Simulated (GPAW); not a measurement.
# Calculated records

```
! title: Mo2NCl2 MXene monolayer in an electric field
! method: GPAW, PAW setups; slab in vacuum (and 2 further levels or steps)
! program: GPAW 26.7.0
! settings of one run: mode pw, cutoff 500 eV, PBE, k mesh (12, 12), fermi-dirac smearing, smearing width 0.05 eV, nbands 160, dipole on, probe 5.8 Å, vac 8 Å
! cost: 10 runs, 44 min in all on 1 thread of Arm Neoverse V2, shared host (the runs of this entry)
! notes: This run has no spin polarisation, although Mo can carry a moment. The cell holds an odd number of electrons, so without spin polarisation it must come out metallic and without a moment, whatever its true state. The layer’s cell and atoms come from the relaxation; spin-orbit coupling and temperature are left out.
! work function, upper and lower face: 4.311 and 4.304 eV
! dipole along the normal: -2.2e-4 e Å, near the numerical noise
! induced dipole per field: 0.348 e Å per V/Å
! out-of-plane polarisability per area, α/(ε0 A): 8.24 Å
CELL_PARAMETERS angstrom
2.97142 0.00000 0.00000
-1.48571 2.57332 0.00000
0.00000 0.00000 22.40540
ATOMIC_POSITIONS crystal
Cl 0.33333 0.66667 0.35706
Mo 0.66667 0.33333 0.43864
N 0.00000 0.00000 0.50000
Mo 0.33333 0.66667 0.56136
Cl 0.66667 0.33333 0.64294
```

[Logs are printed without paths, hosts, clocks, repeated set-up lines and the standing remarks that a program may print on its own settings, such as how far it seeks lower states.]

[Hosts, paths, dates, database ids (printed as entryN), source tags and the programs' standing remarks are cut or masked in the printed files.]
